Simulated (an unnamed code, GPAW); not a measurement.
# Geometry or basis: what sets the conductance of a Na chain with one Cu atom in line, part 2 of 3

Wanted: T(E) of a Na chain with one Cu atom in line at a relaxed geometry in two programs, beside the unrelaxed structure.

GPAW 26.7.0 and the unnamed code; unnamed-code plane waves; relaxation of the junction with the lead ends held; PAW set soft_1 (the session's first sound run).

So far. Step 2 (Relaxation): The relaxation lowered the energy of the cell by 0.0495 eV.

### 3. Plane waves, PBE

A plane-wave run comes first: its basis does not favour the atoms, so it serves as the reference for the orbital bases.

This step: unnamed-code plane waves; Landauer transmission by layers, zero bias; PAW set soft_1 (unnamed code).

input.yaml reads:

```yaml
crystal:
  lattice:
    - [9.0, 0.0, 0.0]
    - [0.0, 9.0, 0.0]
    - [0.0, 0.0, 48.3254]
  atoms:
    - { symbol: Na, position: [0.5, 0.5, 0.0341435353] }
    - { symbol: Na, position: [0.5, 0.5, 0.1024306059] }
    - { symbol: Na, position: [0.5, 0.5, 0.1707176764] }
    - { symbol: Na, position: [0.5, 0.5, 0.239004747] }
    - { symbol: Na, position: [0.5, 0.5, 0.3072918176] }
    - { symbol: Na, position: [0.4629284359, 0.4589948114, 0.3774761524] }
    - { symbol: Na, position: [0.5064595857, 0.4958503726, 0.4488618945] }
    - { symbol: Cu, position: [0.3683140095, 0.5338850753, 0.4990594447] }
    - { symbol: Na, position: [0.5049859187, 0.5033901108, 0.549506697] }
    - { symbol: Na, position: [0.4903727952, 0.4964955927, 0.6217256825] }
    - { symbol: Na, position: [0.5, 0.5, 0.6927081824] }
    - { symbol: Na, position: [0.5, 0.5, 0.760995253] }
    - { symbol: Na, position: [0.5, 0.5, 0.8292823236] }
    - { symbol: Na, position: [0.5, 0.5, 0.8975693941] }
    - { symbol: Na, position: [0.5, 0.5, 0.9658564647] }
kpoints:
  mp_grid: { grid: [1, 1, 2] }
hamiltonian:
  xc: pbe
  pseudopotentials: { kind: paw, paw: { folder: soft_1 } }
scf:
  occupations: { method: fermi_dirac, width: 0.1 }
output:
  transmission:
    leads: [[0, 1]]
    e_range: [-2, 2]
    de: 0.025
    kmesh: [1, 1]
    reduced_basis: true
  write_potential: true
  write_density: true
  volumetric_format: npy
```

Run with:

```sh
> dft run input.yaml --threads 4 --pin off --max-ram 8192MiB --backend cpu --events-out ev --progress --plain --runs-dir out
```

Numbers of over 12 decimals in the logs are rounded to 6 here.

Output:

```text
[...]
Crystal: 15 atoms, lattice volume = 3914.357 Å³
Basis set: ecut = 420 eV, 76509 PW (Γ)
Bands: 88, of which v1, the nominal top of the filled ones, is band 73 counted from 1 (72 counted from 0)
Symmetry: 1 space group operations
[...]
k-points: 2
[...]
SCF iter   1: F=—  HF=-27425.709217 eV  |F-HF|=—  |Δ(HF+E_count)|=         —  Δρ=3.06e-3  dr2=1.26e0  ethr=7.72e-4  ⟨swp⟩=1.0  Hψ=1196  notcnv=0
eigensolver tolerance schedule calibrated: the retry pair's looser diagonalisation under-reported the residual by θ = 0.11 (0.18/decade); ethr = c·dr2/N_el runs at the constant in force after the calibration composes with the one it found (an armed cap, an earlier calibration), c = 3.0e-2
[...]
SCF iter   2: F=—  HF=-27425.607191 eV  |F-HF|=—  |Δ(HF+E_count)|=   1.02e-1  Δρ=4.07e-3  dr2=5.72e-1  ethr=2.60e-4  ⟨swp⟩=6.5  Hψ=657  notcnv=0
[...]
SCF iter  14: F=-27425.514289 eV  HF=-27425.514289 eV  |F-HF|=1.20e-8  |Δ(HF+E_count)|=   4.84e-8  Δρ=5.73e-7  dr2=2.19e-8  ethr=2.07e-11  ⟨swp⟩=12.5  Hψ=668  notcnv=0
SCF 1 converged in 14 iterations: F = -27425.514289 eV  dr2 = 2.19e-8
[...]
transmission: 61 of 366 steps passed
transmission: 122 of 366 steps passed
[...]
transmission: 366 of 366 steps passed
WARN: The output density's exchange-correlation potential varies sharply where the density is thin. Do not read a vacuum level from v_tot or v_xc, or from such a field of the output density. On a cell that repeats whose density bears no net charge and no dipole along the vacuum's axis use v_es (v_loc + v_h of the components); under efield.dipole_correction with no amplitude use v_es + v_field, which holds any externa [...]
SCF converged after 14 iterations
Free energy (F): -27425.514289 eV
[...]
Internal energy: -27425.226418 eV  (E = F + TS)
E sigma→0 (E₀):  -27425.370353 eV
Entropy (-TS):   -0.287871 eV (-19.191 meV/atom)
Fermi energy:    -2.329249 eV
[...]
--- Band table (eV) ---
  k-point 0: bands = [... 69 lower, -2.9148, -2.7059, -2.5999, -2.2820, -2.1534, -1.7276, -1.5792, -1.0971, ... 11 higher]
  k-point 1: bands = [... 69 lower, -2.8765, -2.7708, -2.5074, -2.3964, -2.0228, -1.8764, -1.4136, -1.2590, ... 11 higher]
--- Transmission ---
  basis      : 717 plane waves across, 61 finite elements along
  points     : 1, standing for a mesh of 1 x 1
  filling    : by the input's occupations and mesh, since the crystals that have channels conduct as metals do. If one of these is a semiconductor, that mesh has misplaced its level
  energies   : 161 from -2.000000 to 2.000000 eV about the Fermi level, 0.025000 eV apart; the leads are filled to 0.000000 eV, and channels, transmission and decay are at 0.000000 eV
  crystal 0  : Na1, at the sites [0, 1], period 3.3000 Å, over 33.00 Å; its Hamiltonian steps by up to 8.4 meV
    offset         : up to 0.0000 Å between an atom of the period and one for which it stands
    filled         : 9.6 meV over the level at which it is neutral
    channels       : 1.000000e0 a spin
    conductance    : 9.5655e13 S/m² at 300 K; may be off by some 0.0 % by where its bands' edges are placed, 0.0 % from the distance to neutral
  junction   : crystal 0 to crystal 0, 0.00 to 45.03 Å
    transmission   : 4.888380e-1 a spin
    error estimate : 6.968351e-5 a spin from the reduction of the transverse basis, at the most 3.695008e-3 at 1.825000 eV
    conductance    : 4.6632e13 S/m² at 300 K (4.6633e13 on every other energy)
    error estimate : 0.0 % from the energy spacing and 0.0 % from band edges of the leads and from resonances (wavevectors taken as independent; lower de), 0.0 % from the reduction of the transverse basis, 0.2 % from the steps of its leads' Hamiltonians or their offsets (lay more layers), 0.0 % from the distance to neutral
    resistance     : 1.0990e-2 Ω µm² beyond half of each lead's own
```

The job ended after 71 s (4 threads of Intel Xeon Platinum 8559C (Emerald Rapids), shared host; peak memory 3.7 GiB; 3.4 min of CPU time).

The column dr2 measures how far the density is from self-consistency, as an energy; F and HF (Harris–Foulkes) agree once it is small.

This step gave:

| Item | Value |
| --- | --- |
| free energy | -27425.5143 eV |
| lead level | 0 eV from the Fermi level |
| transmission at the Fermi level (one spin) | 0.4888 |
| open channels of the lead at the Fermi level (one spin) | 1 |
| step of the potential along the lead | 8.4 meV |
| offset of the lead | 0 Å |
| filling of the lead less its bulk value, in size | 9.6 meV |
| conductance | 0.4875 G₀ |

One spin. Transmission, zone mean against energy, zero at the Fermi level:

| energy (eV) | transmission, zone mean |
| --- | --- |
| -2.000 | 0 |
| -1.900 | 0 |
| -1.800 | 0 |
| -1.700 | 0 |
| -1.600 | 0 |
| -1.500 | 0 |
| -1.400 | 0 |
| -1.300 | 0 |
| -1.200 | 0 |
| -1.100 | 0 |
| -1.000 | 0 |
| -0.900 | 0 |
| -0.800 | 0.0166 |
| -0.700 | 0.0589 |
| -0.600 | 0.134 |
| -0.500 | 0.232 |
| -0.400 | 0.326 |
| -0.300 | 0.403 |
| -0.200 | 0.456 |
| -0.100 | 0.483 |
| 0.000 | 0.489 |
| 0.100 | 0.483 |
| 0.200 | 0.475 |
| 0.300 | 0.473 |
| 0.400 | 0.480 |
| 0.500 | 0.494 |
| 0.600 | 0.513 |
| 0.700 | 0.531 |
| 0.800 | 0.542 |
| 0.875 | 0.545 |
| 0.900 | 0.545 |
| 1.000 | 0.536 |
| 1.100 | 0.513 |
| 1.200 | 0.475 |
| 1.300 | 0.419 |
| 1.400 | 0.341 |
| 1.500 | 0.237 |
| 1.600 | 0.108 |
| 1.700 | 0.00103 |
| 1.800 | 0.603 |
| 1.900 | 2.28 |
| 2.000 | 2.43 |

One spin. The open channels, zone mean by energy, zero at the Fermi level:

| energy (eV) | open channels, zone mean |
| --- | --- |
| -0.900 | 0 |
| -0.800 | 1 |
| -0.700 | 1 |
| -0.600 | 1 |
| -0.500 | 1 |
| -0.400 | 1 |
| -0.300 | 1 |
| -0.200 | 1 |
| -0.100 | 1 |
| 0.000 | 1 |
| 0.100 | 1 |
| 0.200 | 1 |
| 0.300 | 1 |
| 0.400 | 1 |
| 0.500 | 1 |
| 0.600 | 1 |
| 0.700 | 1 |
| 0.800 | 1 |
| 0.900 | 1 |
| 1.000 | 1 |
| 1.100 | 1 |
| 1.200 | 1 |
| 1.300 | 1 |
| 1.400 | 1 |
| 1.500 | 1 |
| 1.600 | 1 |
| 1.700 | 1 |
| 1.800 | 3 |
| 1.900 | 3 |
| 2.000 | 3 |

Crystal 0, spin -, k parallel (0, 0); distinct values, listed up to 1.5 1/Å. The Im kz of the slowest decaying states by energy, zero at the Fermi level:

| energy (eV) | decay 1 (Å⁻¹) | decay 2 (Å⁻¹) | decay 3 (Å⁻¹) | decay 4 (Å⁻¹) |
| --- | --- | --- | --- | --- |
| -2.0000 | 0.530 | 1.02 | 1.08 | 1.16 |
| -1.7500 | 0.467 | 0.982 | 1.05 | 1.13 |
| -1.5000 | 0.394 | 0.947 | 1.02 | 1.10 |
| -1.2500 | 0.304 | 0.910 | 0.99 | 1.07 |
| -1.0000 | 0.170 | 0.871 | 0.958 | 1.04 |
| -0.7500 | 0.831 | 0.924 | 1.01 | 1.15 |
| -0.5000 | 0.789 | 0.889 | 0.976 | 1.13 |
| -0.2500 | 0.745 | 0.853 | 0.942 | 1.10 |
| 0.0000 | 0.697 | 0.814 | 0.907 | 1.07 |
| 0.2500 | 0.647 | 0.774 | 0.870 | 1.03 |
| 0.5000 | 0.592 | 0.732 | 0.831 | 1.00 |
| 0.7500 | 0.531 | 0.686 | 0.791 | 0.969 |
| 1.0000 | 0.462 | 0.638 | 0.748 | 0.935 |
| 1.2500 | 0.382 | 0.585 | 0.703 | 0.899 |
| 1.5000 | 0.279 | 0.527 | 0.655 | 0.862 |
| 1.7500 | 0.0974 | 0.461 | 0.602 | 0.823 |
| 2.0000 | 0.384 | 0.545 | 0.782 | 0.860 |

Crystal 0, spin -, k parallel (0, 0). Re kz of states that move upwards against energy, zero at the Fermi level:

| energy (eV) | channel 1 (Å⁻¹) | channel 2 (Å⁻¹) | channel 3 (Å⁻¹) |
| --- | --- | --- | --- |
| -0.900 | - | - | - |
| -0.800 | 0.149 | - | - |
| -0.700 | 0.219 | - | - |
| -0.600 | 0.271 | - | - |
| -0.500 | 0.315 | - | - |
| -0.400 | 0.354 | - | - |
| -0.300 | 0.389 | - | - |
| -0.200 | 0.421 | - | - |
| -0.100 | 0.451 | - | - |
| 0.000 | 0.479 | - | - |
| 0.100 | 0.505 | - | - |
| 0.200 | 0.531 | - | - |
| 0.300 | 0.555 | - | - |
| 0.400 | 0.578 | - | - |
| 0.500 | 0.601 | - | - |
| 0.600 | 0.623 | - | - |
| 0.700 | 0.644 | - | - |
| 0.800 | 0.665 | - | - |
| 0.900 | 0.685 | - | - |
| 1.000 | 0.704 | - | - |
| 1.100 | 0.723 | - | - |
| 1.200 | 0.742 | - | - |
| 1.300 | 0.761 | - | - |
| 1.400 | 0.779 | - | - |
| 1.500 | 0.797 | - | - |
| 1.600 | 0.816 | - | - |
| 1.700 | 0.834 | - | - |
| 1.800 | 0.0642 | 0.0642 | 0.852 |
| 1.900 | 0.177 | 0.177 | 0.872 |
| 2.000 | 0.242 | 0.242 | 0.892 |

The electrostatic potential energy of an electron (with the applied field's), less the Fermi level, planar mean oscillates, so the rows of the table below give means over windows of 3.28 Å about each position, cut where the curve ends. Its maxima inside the range that stand out by 2 % of the span (Å: eV): 3.3: 2.91, 6.6: 2.91, 9.8: 2.90, 13.1: 2.91, 16.6: 2.93, 19.8: 2.90, 23.1: 2.92, 25.2: 2.93, 28.3: 2.93, 31.8: 2.95, 35.2: 2.91, 38.5: 2.90, 41.8: 2.91, 45.0: 2.91. Its first 14 minima: 1.6: 1.39, 4.9: 1.39, 8.2: 1.39, 11.5: 1.42, 14.9: 1.38, 18.2: 1.44, 21.6: 1.33, 24.2: 1.69, 26.5: 1.33, 30.0: 1.46, 33.4: 1.38, 36.8: 1.42, 40.1: 1.39, 43.4: 1.39.

Electrostatic potential energy of an electron (with the applied field's), less the Fermi level, planar mean against z; means over each step:

| z (Å) | electrostatic potential energy of an electron (with the applied field's), less the Fermi level, planar mean (eV) |
| --- | --- |
| 1.64 | 2.40 |
| 4.92 | 2.41 |
| 8.20 | 2.40 |
| 11.48 | 2.42 |
| 14.76 | 2.39 |
| 18.04 | 2.43 |
| 21.32 | 2.37 |
| 24.60 | 2.43 |
| 27.88 | 2.44 |
| 31.16 | 2.46 |
| 34.44 | 2.40 |
| 37.72 | 2.41 |
| 41.00 | 2.41 |
| 44.28 | 2.41 |
| 47.56 | 2.22 |

The valence density, planar mean oscillates, so the rows of the table below give means over windows of 3.28 Å about each position, cut where the curve ends. Its first 14 maxima inside the range that stand out by 2 % of the span (Å: e/Å³): 1.6: 0.147, 4.9: 0.147, 8.2: 0.145, 11.5: 0.144, 14.9: 0.143, 18.2: 0.146, 21.6: 0.143, 24.2: 0.338, 26.5: 0.147, 30.0: 0.144, 33.4: 0.143, 36.8: 0.143, 40.1: 0.145, 43.4: 0.147. Its minima: 3.4: 0.00432, 6.7: 0.00436, 9.8: 0.00430, 13.4: 0.00439, 16.4: 0.00404, 20.4: 0.00375, 22.7: 0.00697, 25.7: 0.00700, 27.9: 0.00372, 31.9: 0.00399, 34.9: 0.00439, 38.5: 0.00430, 41.6: 0.00436, 44.9: 0.00432.

Table of valence density, planar mean by z; means over each step:

z (Å), valence density, planar mean (e/Å³) and a bar from the least value:
```
     1.64      0.034 ##
     4.92      0.034 ##
     8.20      0.034 ##
    11.48      0.034 ##
    14.76      0.034 ##
    18.04      0.034 ##
    21.32      0.034 ##
    24.60      0.078 ##############################
    27.88      0.030 
    31.16      0.033 ##
    34.44      0.034 ##
    37.72      0.034 ##
    41.00      0.034 ##
    44.28      0.034 ##
    47.56      0.047 ##########
```

T at the Fermi level is 0.489 of 1 open channels a spin.

### 4. Double-zeta polarised basis

Localised orbitals split the wire into layers that couple to their neighbours alone, which is what the Green's function method needs; double zeta with polarisation is the usual level for numbers.

This step: GPAW LCAO, PAW setups; Landauer transmission from Green's functions with principal layers (ASE), zero bias (GPAW 26.7.0).

run.py reads:

```python
import json
import numpy as np
from ase import Atoms
from ase.transport.calculators import TransportCalculator
from gpaw import GPAW, FermiDirac
from gpaw.lcao.tools import get_lcao_hamiltonian
from scipy.linalg import eigh

# The junction with lead layers at both ends, along the third cell vector
device = Atoms(
    ['Na', 'Na', 'Na', 'Na', 'Na', 'Na', 'Na', 'Cu', 'Na', 'Na', 'Na', 'Na', 'Na', 'Na', 'Na'],
    positions=[
        [4.50000, 4.50000, 1.65000],
        [4.50000, 4.50000, 4.95000],
        [4.50000, 4.50000, 8.25000],
        [4.50000, 4.50000, 11.55000],
        [4.50000, 4.50000, 14.85000],
        [4.16636, 4.13095, 18.24169],
        [4.55814, 4.46265, 21.69143],
        [3.31483, 4.80497, 24.11725],
        [4.54487, 4.53051, 26.55513],
        [4.41336, 4.46846, 30.04514],
        [4.50000, 4.50000, 33.47540],
        [4.50000, 4.50000, 36.77540],
        [4.50000, 4.50000, 40.07540],
        [4.50000, 4.50000, 43.37540],
        [4.50000, 4.50000, 46.67540]],
    cell=[[9.0, 0.0, 0.0], [0.0, 9.0, 0.0], [0.0, 0.0, 48.3254]],
    pbc=True)

# One principal layer of the lead: the first 4 atoms of the device
lead = Atoms(
    ['Na', 'Na', 'Na', 'Na'],
    positions=[
        [4.50000, 4.50000, 1.65000],
        [4.50000, 4.50000, 4.95000],
        [4.50000, 4.50000, 8.25000],
        [4.50000, 4.50000, 11.55000]],
    cell=[[9.0, 0.0, 0.0], [0.0, 9.0, 0.0], [0.0, 0.0, 13.2]],
    pbc=True)

settings = dict(mode='lcao', basis='dzp', xc='PBE', h=0.2,
                occupations=FermiDirac(0.1), maxiter=250,
                mixer=dict(beta=0.1, nmaxold=8, weight=100.0),
                convergence=dict(density=0.0001))
energies = np.arange(-2, 2 + 1e-9, 0.025)
eta = 0.0001
n1, n2 = 1, 1
# k and -k transmit alike, so half of the mesh across the current serves
mesh = [(i, j) for i in range(n1) for j in range(n2) if (i, j) <= (-i % n1, -j % n2)]
weights = np.array([1 if (i, j) == (-i % n1, -j % n2) else 2 for i, j in mesh]) / (n1 * n2)

# [... helper functions left out ...]
fermi_lead = ground_state(lead, (1, 1, 9), 'lead.txt')
fermi_device = ground_state(device, (1, 1, 2), 'device.txt')
# [... loop over the mesh left out, but for ...]
        # Shift the lead onto the potential of the device's first layer
        shift = ((H[:, 0, 0] - H0[:, 0, 0]) / S0[0, 0]).real.mean()
# [...]
kT = 8.617333e-5 * 300
bias = [0.1, 0.2, 0.5, 1.0, 1.5, 2.0]
# [... integrals and printing left out ...]
```

Run with:

```sh
> OMP_NUM_THREADS=1 OPENBLAS_NUM_THREADS=1 python run.py
```

Output:

```text
basis functions: device 253, principal layer 68
Fermi level: lead -2.4844 eV, device -2.4660 eV; lead shifted by -0.0004 eV
largest coupling past the next layer 4.16e-12 eV, largest misfit of the first layer 0.050 eV
  E-E_F (eV)   T (one spin)  channels
    -2.000    6.3152e-11    0.0000
    -1.975    6.2410e-11    0.0000
    -1.950    6.1548e-11    0.0000
    -1.925    6.0523e-11    0.0000
    -1.900    5.9264e-11    0.0000
    -1.875    5.7656e-11    0.0000
    -1.850    5.5489e-11    0.0000
    -1.825    5.2346e-11    0.0000
    -1.800    4.7257e-11    0.0000
    -1.775    3.7423e-11    0.0000
    -1.750    1.3982e-11    0.0000
    -1.725    3.5591e-10    0.0000
    -1.700    1.1588e-10    0.0000
    -1.675    9.2117e-11    0.0000
    -1.650    8.3242e-11    0.0000
    -1.625    7.8523e-11    0.0000
[...]
1.825    9.4847e-01    3.0000
     1.850    1.2393e+00    3.0000
     1.875    1.5420e+00    3.0000
     1.900    1.8359e+00    3.0000
     1.925    2.0925e+00    3.0000
     1.950    2.2916e+00    3.0000
     1.975    2.4281e+00    3.0000
     2.000    2.5076e+00    3.0000
conductance at 300 K: 0.52156 G0 a cell; thermopower 0.6129 uV/K
current from the zero-bias T(E) at 0.1 V: 4.0358 uA
current from the zero-bias T(E) at 0.2 V: 8.04 uA
current from the zero-bias T(E) at 0.5 V: 19.576 uA
current from the zero-bias T(E) at 1.0 V: 36.01 uA
current from the zero-bias T(E) at 1.5 V: 48.27 uA
current from the zero-bias T(E) at 2.0 V: 58.448 uA
```

Numbers from this step:

| Property | Result |
| --- | --- |
| conductance | 0.5216 G₀ |
| largest coupling past the next principal layer | 4.16e-12 eV |
| largest misfit of the first principal layer | 0.05018 eV |
| shift that aligns the lead | -4.18e-4 eV |
| basis functions of the junction | 253 |
| basis functions of a principal layer | 68 |
| transmission at the Fermi level (one spin) | 0.5235 |

One spin. Table of transmission, zone mean by energy, zero at the Fermi level:

energy (eV), transmission, zone mean and a bar:
```
   -2.000       0.00 
   -1.900       0.00 
   -1.800       0.00 
   -1.700       0.00 
   -1.600       0.00 
   -1.500       0.00 
   -1.400       0.00 
   -1.300       0.00 
   -1.200       0.00 
   -1.100       0.00 
   -1.000       0.00 
   -0.900       0.00 
   -0.800       0.05 #
   -0.700       0.07 #
   -0.600       0.15 ##
   -0.500       0.25 ###
   -0.400       0.35 ####
   -0.300       0.43 #####
   -0.200       0.49 ######
   -0.100       0.52 ######
   -0.025       0.52 ######
    0.000       0.52 ######
    0.100       0.51 ######
    0.200       0.49 ######
    0.300       0.48 ######
    0.400       0.48 ######
    0.500       0.49 ######
    0.600       0.50 ######
    0.700       0.51 ######
    0.800       0.51 ######
    0.900       0.51 ######
    1.000       0.49 ######
    1.100       0.46 ######
    1.200       0.42 #####
    1.300       0.37 ####
    1.400       0.29 ###
    1.500       0.19 ##
    1.600       0.08 #
    1.700       0.00 
    1.800       0.67 ########
    1.900       1.84 ######################
    2.000       2.51 ##############################
```

Crossings of the lead's bands, unfolded to its shortest repeat. Table of open channels, zone mean by energy, zero at the Fermi level:

(Unchanged from step 3.)

Not self-consistent under bias; the bias window is split evenly. The current through one cell, from the zero-bias transmission by bias:

| bias (V) | current through one cell, from the zero-bias transmission (μA) |
| --- | --- |
| 0.100 | 4.04 |
| 0.200 | 8.04 |
| 0.500 | 19.6 |
| 1.000 | 36.0 |
| 1.500 | 48.3 |
| 2.000 | 58.4 |

Table of transmission of the three most open eigenchannels by energy, zero at the Fermi level:

| energy (eV) | channel 1 | channel 2 | channel 3 |
| --- | --- | --- | --- |
| -0.900 | 4.4e-10 | 0 | 0 |
| -0.800 | 0.0536 | 1.6e-9 | 0 |
| -0.700 | 0.0712 | 1.2e-12 | 0 |
| -0.600 | 0.146 | 2.5e-11 | 0 |
| -0.500 | 0.250 | 3.6e-11 | 0 |
| -0.400 | 0.350 | 4.0e-11 | 0 |
| -0.300 | 0.432 | 4.1e-11 | 0 |
| -0.200 | 0.489 | 4.0e-11 | 0 |
| -0.100 | 0.519 | 3.9e-11 | 0 |
| 0.000 | 0.523 | 3.8e-11 | 0 |
| 0.100 | 0.511 | 3.6e-11 | 0 |
| 0.200 | 0.494 | 3.5e-11 | 0 |
| 0.300 | 0.483 | 3.3e-11 | 0 |
| 0.400 | 0.480 | 3.1e-11 | 0 |
| 0.500 | 0.486 | 2.9e-11 | 0 |
| 0.600 | 0.497 | 2.7e-11 | 0 |
| 0.700 | 0.506 | 2.5e-11 | 0 |
| 0.800 | 0.511 | 2.3e-11 | 0 |
| 0.900 | 0.506 | 2.1e-11 | 0 |
| 1.000 | 0.491 | 1.9e-11 | 0 |
| 1.100 | 0.464 | 1.7e-11 | 0 |
| 1.200 | 0.423 | 1.5e-11 | 0 |
| 1.300 | 0.365 | 1.3e-11 | 0 |
| 1.400 | 0.289 | 1.1e-11 | 0 |
| 1.500 | 0.191 | 9.0e-12 | 0 |
| 1.600 | 0.0777 | 6.9e-12 | 0 |
| 1.700 | 2.0e-5 | 6.0e-9 | 1.3e-11 |
| 1.800 | 0.498 | 0.124 | 0.0476 |
| 1.900 | 0.926 | 0.495 | 0.415 |
| 2.000 | 0.982 | 0.883 | 0.643 |

At the Fermi level T is 0.523 against 0.489 in plane waves. Couplings past the next layer reach 4.2e-12 eV, small enough to drop; the matrix elements of the cell's first layer differ from the bulk lead's by up to 0.050 eV. That layer keeps its own values in the calculation, and only beyond it is the lead taken as perfect. The Fermi levels of lead and junction count from different zeros of potential, one for each periodic cell; with both set to zero, the small remaining shift is what aligns them. By hand: G = 0.5216 × 77.48 μS = 40.4 μS, a resistance of 24.7 kΩ; at 0.1 V a linear junction would pass 4.04 μA, and the integral over the bias window gives 4.04 μA.

(Continued in part 3 of 3.)

[Logs are printed without paths, hosts, clocks, repeated set-up lines and the standing remarks that a program may print on its own settings, such as how far it seeks lower states.]

[Hosts, paths, dates, database ids (printed as entryN), source tags and the programs' standing remarks are cut or masked in the printed files.]
